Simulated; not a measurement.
## GaSb monolayer: energy less the reference against strain, fitted and tested on a withheld row

System: GaSb monolayer, 1 Ga and 1 Sb in the cell.

Method: DFT LDA, scalar-relativistic, plane waves, PAW; PAW set soft_1. Settings shared by all rows: cutoff 420 eV, 9×9×1 k-mesh. The width is clamped, so the contraction across the strain that a free sheet shows is left out. Spin-orbit coupling is left out, which can matter for the heavy elements here. The starting cell was built on a prototype and not taken from a measurement. The PAW files were made for PBE; the program adapts parts of them to the functional of the run, but their partial waves stay those of PBE, an approximation that was not tested in this session. Only the zone centre was solved, so an instability at another wavevector cannot show here.

Energies are extrapolated to zero smearing, and E0 is that at rest; the cell is clamped and the atoms are relaxed.

The table, with one value held back:

```tsv
strain (%)	energy less the reference (meV/atom)
-3	9.91
-2	4.36
-1	1.08
0	0.00
1	1.06
2	4.18
3	9.29
4	?
5	25.11
```

Choose a law, fit it, and give the withheld energy less the reference (strain = 4 %).

**Law.** Counted from rest, the energy starts with the square of the strain, and a cubic term holds the first anharmonic part. In symbols, E = c2 x² + c3 x³, x in %, with energy less the reference in meV/atom.

**Fit.** Least squares on 7 rows gives c2 = 1.0657 and c3 = -0.012181.

```tsv
strain (%)	computed	fit	computed − fit
-3	9.91	9.920	-0.010
-2	4.36	4.360	0.000
-1	1.08	1.078	0.002
1	1.06	1.054	0.006
2	4.18	4.165	0.015
3	9.29	9.262	0.028
5	25.11	25.120	-0.010
```

The cubic term is negative, so stretching costs less than compression of the same size.

**Prediction.** At strain = 4 % the law predicts 16.272 meV/atom. The computed value is 16.29 meV/atom, 0.018 above the prediction. The row lies between fitted rows, so this is an interpolation. The miss is 1.4 times the rms residual of the fit, 0.013.

Measured cost of this study's runs, whether or not they are used above (LDA, GaSb, 2 atoms, k-mesh 9×9×1, cutoff 420 eV), all on 4 threads of Arm Neoverse V1, shared host:

| run | runs | wall time |
| --- | --- | --- |
| cell relaxation | 2 | 11 to 19 s each |
| DFPT phonons | 9 | 26 to 36 s each |
| relaxation of atoms | 8 | 19 to 21 s each |

[Logs are printed without paths, hosts, clocks, repeated set-up lines and the standing remarks that a program may print on its own settings, such as how far it seeks lower states.]

[Hosts, paths, dates, database ids (printed as entryN), source tags and the programs' standing remarks are cut or masked in the printed files.]
